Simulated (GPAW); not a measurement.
# wurtzite (GaN)₁₋ₓ(AlN)ₓ at x = 0.25: the N K absorption edge

Aim: the N K edge in wurtzite (GaN)₁₋ₓ(AlN)ₓ at x = 0.25, one member of a composition series.

Method: X-ray absorption from dipole matrix elements to empty bands, plane-wave PAW revPBE, in GPAW 26.7.0.

## (1) The structure

The cell holds 16 atoms: 2 Al, 8 N and 6 Ga. Its edges and angles: a = 6.340 Å, b = 5.490 Å, c = 5.134 Å, α = 90.0°, β = 90.0°, γ = 90.0°. 16-atom wurtzite cell, 2 of 8 Ga sites taken by Al at random, lattice constants typed for the ends and interpolated (Vegard).

As a file:

```xyz
16
Lattice="6.3395 0.0000 0.0000 0.0000 5.4902 0.0000 0.0000 0.0000 5.1342" Properties=species:S:1:pos:R:3 pbc="T T T"
Al    6.3313    5.4849    5.1182
N     0.0071    1.8286    0.6219
Ga    0.0039    1.8183    2.5692
N     0.0111    5.4844    3.1884
Ga    1.5810    2.7511    5.1171
N     1.5671    4.5714    0.6351
Ga    1.5673    4.5864    2.5647
N     1.6118    2.7351    3.1967
Ga    3.1753    5.4797    0.0038
N     3.1805    1.8189    0.6599
Ga    3.1716    1.8657    2.5758
N     3.1657    5.4875    3.1989
Ga    4.7589    2.7503    0.0086
N     4.7536    4.5642    0.6132
Al    4.7538    4.5808    2.5493
N     4.7629    2.7299    3.2110
```

## (2) Relaxation

Bond lengths around the absorber set the edge shape, so the atoms are relaxed before any spectrum.

Contents of relax.py:

```python
import numpy as np
from ase import Atoms
from ase.parallel import parprint, paropen
from gpaw import GPAW, PW, FermiDirac, Mixer, MixerDif, setup_paths
from ase.optimize import BFGS

atoms = Atoms('AlNGaNGaNGaNGaNGaNGaNAlN',
    cell=[[6.3395, 0, 0],
     [0, 5.490168, 0],
     [0, 0, 5.13425]],
    scaled_positions=[[0.998704, 0.999035, 0.996877],
     [0.001113, 0.33306, 0.121121],
     [0.000614, 0.331185, 0.500411],
     [0.001756, 0.99895, 0.621008],
     [0.249394, 0.501092, 0.996653],
     [0.247189, 0.832644, 0.123692],
     [0.247227, 0.835382, 0.499535],
     [0.254246, 0.498185, 0.622619],
     [0.500868, 0.998101, 0.00074],
     [0.501703, 0.331303, 0.128531],
     [0.500293, 0.339828, 0.501694],
     [0.499357, 0.999522, 0.623058],
     [0.750671, 0.500951, 0.001679],
     [0.749839, 0.831339, 0.119441],
     [0.749868, 0.834366, 0.496523],
     [0.751302, 0.497241, 0.625414]],
    pbc=True)
atoms.calc = GPAW(legacy_gpaw=True, mode=PW(500, force_complex_dtype=True), xc='revPBE', setups={},
    kpts={'size': (3, 3, 3), 'gamma': True}, occupations=FermiDirac(0.08),
    charge=0, mixer=Mixer(0.1, 5, 50), maxiter=150,
    convergence={'density': 0.0001, 'eigenstates': 1e-6}, txt='relax.txt')
steps = []
opt = BFGS(atoms, logfile='-')
opt.attach(lambda: steps.append([atoms.get_potential_energy(), float(np.linalg.norm(atoms.get_forces(), axis=1).max())]))
done = opt.run(fmax=0.05, steps=30)
out = dict(done=bool(done), steps=steps, frac=atoms.get_scaled_positions().tolist())
import json
with paropen('out.json', 'w') as f:
    json.dump(out, f)
```

Command:

```console
> OMP_NUM_THREADS=1 mpirun -n 4 gpaw python relax.py
```

Numbers of over 12 decimals in the logs are rounded to 6 here.

Output:

```text
Input parameters:
  convergence: {density: 0.0001,
                eigenstates: 1e-06}
  kpts: {gamma: True,
         size: (3, 3, 3)}
  maxiter: 150
  mixer: {backend: pulay,
          beta: 0.1,
          method: separate,
          nmaxold: 5,
          weight: 50}
  mode: {ecut: 500.0,
         force_complex_dtype: True,
         name: pw}
  occupations: {fixmagmom: False,
                name: fermi-dirac,
[...]
15 N    -0.03908    0.00590   -0.01526
Step     Time          Energy          fmax
BFGS:    0 00:30:06      -91.451592        2.190778
BFGS:    1 00:30:19      -91.734258        1.390168
BFGS:    2 00:30:31      -91.939707        0.519543
BFGS:    3 00:30:40      -91.957954        0.370079
BFGS:    4 00:30:50      -91.973776        0.125109
BFGS:    5 00:30:57      -91.975020        0.094565
BFGS:    6 00:31:04      -91.976366        0.061420
BFGS:    7 00:31:11      -91.976849        0.049369
[key lines of the parts left out:]
Converged after 6 iterations.
Dipole moment: (4.710672, 9.377760, -6.121151) |e|*Ang
Free energy:    -91.976849
Fermi level: 7.74740
```

It took 88 s on 4 MPI ranks of Arm Neoverse V2, shared host; peak memory 0.28 GiB; 5.9 min of CPU time.

In 7 steps the energy fell by 525 meV (energies extrapolated to zero smearing) and the largest force to 0.049 eV/Å. Atom 14 (N; the text counts from 1, the script from 0) is among those that moved most, by 0.10 Å.

## (3) The field without a hole

The ground state comes first: it tells whether the system has a gap, which decides how the excited electron is treated.

Contents of scf.py:

```python
import numpy as np
from ase import Atoms
from ase.parallel import parprint, paropen
from gpaw import GPAW, PW, FermiDirac, Mixer, MixerDif, setup_paths
from gpaw.test import gen
setup_paths.insert(0, '.')
gen('N', name='nch1s', xcname='revPBE', corehole=(1, 0, 0), write_xml=True)
from gpaw.mpi import world
world.barrier()

atoms = Atoms('AlNGaNGaNGaNGaNGaNGaNAlN',
    cell=[[6.3395, 0, 0],
     [0, 5.490168, 0],
     [0, 0, 5.13425]],
    scaled_positions=[[0.9970426, 0.9980468, 0.9990147],
     [0.9995041, 0.3194414, 0.1175633],
     [0.9982215, 0.3295072, 0.4999104],
     [0.9909323, 0.9944504, 0.6328615],
     [0.2479322, 0.4995806, 0.0013757],
     [0.2407693, 0.8396046, 0.1167453],
     [0.2475396, 0.8362227, 0.4999031],
     [0.2498367, 0.4990003, 0.6202574],
     [0.5021554, 0.9966964, 0.0003457],
     [0.50155, 0.3339363, 0.1203726],
     [0.5035267, 0.3333885, 0.5017997],
     [0.5088056, 0.9931651, 0.6173921],
     [0.7532398, 0.503337, 0.0004306],
     [0.7588318, 0.8382641, 0.1334907],
     [0.752468, 0.8345125, 0.4995022],
     [0.7521115, 0.5131049, 0.6184063]],
    pbc=True)
atoms.calc = calc = GPAW(legacy_gpaw=True, mode=PW(500, force_complex_dtype=True), xc='revPBE', setups={1: 'nch1s'},
    kpts={'size': (4, 4, 4), 'gamma': True}, occupations=FermiDirac(0.05),
    charge=0, mixer=Mixer(0.1, 5, 50), maxiter=150,
    convergence={'density': 0.0001, 'eigenstates': 1e-6}, txt='scf.txt')
energy = atoms.get_potential_energy() + calc.get_reference_energy()
ef = calc.get_fermi_level()
out = dict(energy=energy, fermi=ef, forces=atoms.get_forces().tolist())
parprint(f'all-electron energy {energy:.4f} eV, Fermi level {ef:.4f} eV')
ev = np.array([[calc.get_eigenvalues(k, s) for k in range(len(calc.get_ibz_k_points()))] for s in range(calc.get_number_of_spins())])
out['homo'], out['lumo'], out['counts'] = ev[ev < ef].max(), ev[ev > ef].min(), sorted(set((ev < ef).sum((0, 2)).tolist()))
out['filled'] = (ev[:, 0] < ef).sum(1).tolist()
import json
with paropen('out.json', 'w') as f:
    json.dump(out, f)
```

Command:

```console
> OMP_NUM_THREADS=1 mpirun -n 4 gpaw python scf.py
```

Output:

```text
Input parameters:
  convergence: {density: 0.0001,
                eigenstates: 1e-06}
  kpts: {gamma: True,
         size: (4, 4, 4)}
  maxiter: 150
  mixer: {backend: pulay,
          beta: 0.1,
          method: separate,
          nmaxold: 5,
          weight: 50}
  mode: {ecut: 500.0,
         force_complex_dtype: True,
         name: pw}
  occupations: {fixmagmom: False,
                name: fermi-dirac,
                width: 0.05}
  setups: {1: nch1s}
  xc: revPBE

Initialize ...

[... PAW data sets ...]

Reference energy: -342410.635265  # eV

Spin-paired calculation

[... convergence settings ...]
Symmetries present (total): 1
  [... symmetry matrices ...]

64 k-points: 4 x 4 x 4 Monkhorst-Pack grid + [1/8,1/8,1/8]
36 k-points in the irreducible part of the Brillouin zone
       k-points in crystal coordinates                weights
   0:     0.00000000    0.00000000    0.00000000          1/64
   1:     0.00000000    0.00000000    0.25000000          2/64
   2:     0.00000000    0.00000000    0.50000000          1/64
   3:     0.00000000    0.25000000   -0.25000000          2/64
   4:     0.00000000    0.25000000    0.00000000          2/64
   5:     0.00000000    0.25000000    0.25000000          2/64
   6:     0.00000000    0.25000000    0.50000000          2/64
   7:     0.00000000    0.50000000    0.00000000          1/64
   8:     0.00000000    0.50000000    0.25000000          2/64
   9:     0.00000000    0.50000000    0.50000000          1/64
          ...
  35:     0.50000000    0.50000000    0.50000000          1/64

Wave functions: Plane wave expansion
  Cutoff energy: 500.000 eV
  Number of coefficients (min, max): 4506, 4560
  Pulay-stress correction: 0.000000 eV/Ang^3 (de/decut=0.000000)
  Using FFTW library
  Wavefunction extrapolation:
    Improved wavefunction reuse through dual PAW basis

Occupation numbers: Fermi-Dirac:
  width: 0.0500  # eV

Eigensolver
   Davidson(niter=2)

Densities:
  Coarse grid: 35*30*27 grid
  Fine grid: 70*60*54 grid
  Total Charge: 0.000000

Density mixing:
  Method: separate
  Backend: pulay
  Linear mixing parameter: 0.1
  old densities: 5
  Width of damping distribution: 1.1
  Damping of long wavelength oscillations: 50

[... Hamiltonian set-up ...]
Number of atoms: 16
Number of atomic orbitals: 64
Number of bands in calculation: 43
Number of valence electrons: 64
Bands to converge: occupied

... initialized

Initializing position-dependent things.

Density initialized from atomic densities
Creating initial wave functions:
  43 bands from LCAO basis set

    .---------------Al
   /|               |
  / |       N       N
 *  |  Ga       Al  |
 |  | N        N    |
 |  |     Ga      Ga|
 |  .--N----Ga--N---.
 | /  Ga  N    Ga N/
 |/               /
 *---------------*

Atomic positions and initial magnetic moments

Positions:
   0 Al     6.320752    5.479445    5.129191    ( 0.0000,  0.0000,  0.0000)
   1 N      6.336356    1.753787    0.603599    ( 0.0000,  0.0000,  0.0000)
   2 Ga     6.328225    1.809050    2.566665    ( 0.0000,  0.0000,  0.0000)
   3 N      6.282015    5.459700    3.249269    ( 0.0000,  0.0000,  0.0000)
   4 Ga     1.571766    2.742781    0.007063    ( 0.0000,  0.0000,  0.0000)
   5 N      1.526357    4.609570    0.599400    ( 0.0000,  0.0000,  0.0000)
   6 Ga     1.569277    4.591003    2.566627    ( 0.0000,  0.0000,  0.0000)
[...]
13 N      4.810614    4.602211    0.685375    ( 0.0000,  0.0000,  0.0000)
  14 Al     4.770271    4.581614    2.564569    ( 0.0000,  0.0000,  0.0000)
  15 N      4.768011    2.817032    3.175053    ( 0.0000,  0.0000,  0.0000)

Unit cell:
           periodic     x           y           z      points  spacing
  1. axis:    yes    6.339500    0.000000    0.000000    35     0.1811
  2. axis:    yes    0.000000    5.490168    0.000000    30     0.1830
  3. axis:    yes    0.000000    0.000000    5.134250    27     0.1902

  Lengths:   6.339500   5.490168   5.134250
  Angles:   90.000000  90.000000  90.000000

Effective grid spacing dv^(1/3) = 0.1847

iter:   1  -105.660073
iter:   2   -98.932886   -0.97  -0.56
iter:   3   -91.847398   -0.26  -0.67
iter:   4   -92.092425   -1.21  -1.12
iter:   5   -92.010454   -2.11  -1.40
iter:   6   -92.002933   -2.94  -2.18
iter:   7   -91.999919c  -3.63  -2.41
iter:   8   -92.003991c  -3.30  -2.67
iter:   9   -92.000116c  -3.41  -2.52
iter:  10   -91.999840c  -5.19  -2.95
iter:  11   -92.000031c  -4.56  -3.20
iter:  12   -91.999872c  -4.54  -3.15
iter:  13   -91.999821c  -5.52  -3.44
iter:  14   -91.999821c  -7.10c -4.02c

Converged after 14 iterations.

Dipole moment: (4.710556, 9.379097, -6.124047) |e|*Ang

Energy contributions relative to reference atoms: (reference = -342410.635265)

Kinetic:       +213.296542
Potential:     -179.195038
External:        +0.000000
XC:            -125.931081
Entropy (-ST):   -0.000000
Local:           -0.170244
SIC:             +0.000000
--------------------------
Free energy:    -91.999821
Extrapolated:   -91.999821

Showing only first 2 kpts
 Kpt  Band  Eigenvalues  Occupancy
  0    30      6.43883    2.00000
  0    31      6.48739    2.00000
  0    32      8.92603    0.00000
  0    33     11.17217    0.00000

  1    30      6.28322    2.00000
  1    31      6.32601    2.00000
  1    32     10.00434    0.00000
  1    33     11.09322    0.00000

Fermi level: 7.68589

Gap: 2.439 eV
Transition (v -> c):
  (s=0, k=0, n=31, [0.00, 0.00, 0.00]) -> (s=0, k=0, n=32, [0.00, 0.00, 0.00])
No difference between direct/indirect transitions

Forces in eV/Ang:
  0 Al    0.03248    0.01020    0.03388
  1 N     0.00827    0.01271    0.00191
  2 Ga   -0.01160   -0.00869   -0.00623
  3 N     0.00130   -0.00012    0.01989
  4 Ga   -0.00611   -0.00933   -0.01168
  5 N     0.02957   -0.02183   -0.00775
  6 Ga    0.01766   -0.02599    0.00266
[...]
13 N     0.00536    0.01644    0.01620
 14 Al   -0.00782   -0.00139    0.03398
 15 N    -0.03947    0.00121   -0.01351
Scalar-relativistic atomic revPBE calculation for N (Nitrogen, Z=7)
Core hole in 1s state (1s occupation: 2.0)
300 radial gridpoints.
|------------------------------------------------|
|------------------------------------------------|
[... the atom generator's iteration count ...]

Energy contributions:
-------------------------
Kinetic:      +54.393663
XC:            -6.623569
Potential:   -102.275984
-------------------------
Total:        -54.505890

state      eigenvalue         ekin         rmax
-----------------------------------------------
1s^2.0 :   -14.147846    22.099152        0.148
2s^2.0 :    -0.684237     2.373080        1.014
2p^3.0 :    -0.258521     1.816400        0.978
-----------------------------------------------
(units: Bohr and Hartree)

Generating PAW setup
Kinetic energy of the core from tauc = 44.225605
Cutoffs:
rc(s)=1.140
rc(p)=1.000
rc(d)=1.090
rc(vbar)=1.120
rc(comp)=1.090
rc(nct)=1.140

Kinetic energy of the core states: 44.198304
Charge: 0.0
Core electrons: 2.0
Valence electrons: 5.0
Pseudo-core charge: 0.012363
Shape function alpha=8.417
Pseudo-electron charge 5.022049
state    eigenvalue         norm
--------------------------------
2s(2) :    -0.684237     1.073730
*s    :     0.315763
2p(3) :    -0.258521     0.954075
*p    :     0.741479
*d    :     0.000000
--------------------------------

Diagonalizing with gridspacing h=0.050

state   all-electron     PAW
-------------------------------
2s:      -0.684237    -0.685307
2p:      -0.258521    -0.260598
*d:                    0.046022
*f:                    0.074724
-------------------------------
all-electron energy -342502.6351 eV, Fermi level 7.6859 eV
```

Elapsed: 38 s, on 4 MPI ranks; peak memory 0.31 GiB.

The mesh shows a gap of 2.44 eV. The excited electron is kept all the same, so that all members of the series, with or without a gap, are treated alike.

## (4) Cell without a hole, the energy reference

The photon energy needs a difference of total energies, so the cell and mesh of the coming hole run are first run without a hole.

Changes to scf.py since step 3:

```diff
@@ -32,3 +32,3 @@
 atoms.calc = calc = GPAW(legacy_gpaw=True, mode=PW(500, force_complex_dtype=True), xc='revPBE', setups={1: 'nch1s'},
-    kpts={'size': (4, 4, 4), 'gamma': True}, occupations=FermiDirac(0.05),
+    kpts={'size': (3, 3, 3), 'gamma': True}, occupations=FermiDirac(0.02),
     charge=0, mixer=Mixer(0.1, 5, 50), maxiter=150,
```

Output:

```text
Input parameters:
  convergence: {density: 0.0001,
                eigenstates: 1e-06}
  kpts: {gamma: True,
         size: (3, 3, 3)}
  maxiter: 150
  mixer: {backend: pulay,
          beta: 0.1,
          method: separate,
          nmaxold: 5,
          weight: 50}
  mode: {ecut: 500.0,
         force_complex_dtype: True,
         name: pw}
  occupations: {fixmagmom: False,
                name: fermi-dirac,
[...]
2s(2) :    -0.684237     1.073730
*s    :     0.315763
2p(3) :    -0.258521     0.954075
*p    :     0.741479
*d    :     0.000000
--------------------------------

Diagonalizing with gridspacing h=0.050

state   all-electron     PAW
-------------------------------
2s:      -0.684237    -0.685307
2p:      -0.258521    -0.260598
*d:                    0.046022
*f:                    0.074724
-------------------------------
all-electron energy -342502.6120 eV, Fermi level 7.0722 eV
[key lines of the parts left out:]
Converged after 17 iterations.
Dipole moment: (4.709724, 9.377675, -6.120405) |e|*Ang
Free energy:    -91.976743
Fermi level: 7.07219
```

Elapsed: 22 s, on 4 MPI ranks; peak memory 0.27 GiB; 89 s of CPU time.

Reference energy: -342502.612 eV with the cores included.

(Part 1 of 3 ends here.)

[Banner, clock and machine lines of the logs are left out without a mark of their own.]

[Logs are printed without paths, hosts, clocks, repeated set-up lines and the standing remarks that a program may print on its own settings, such as how far it seeks lower states.]

[Hosts, paths, dates, database ids (printed as entryN), source tags and the programs' standing remarks are cut or masked in the printed files.]

[Lists of maxima count a maximum above −3 eV only where it reaches 4 % of the highest in the window and stands out from its surroundings by 2 % of it (1.5 % where it reaches 55 %); shoulders and weaker maxima are passed over, and of the rest the first, up to two pre-edge ones and the few strongest are named.]
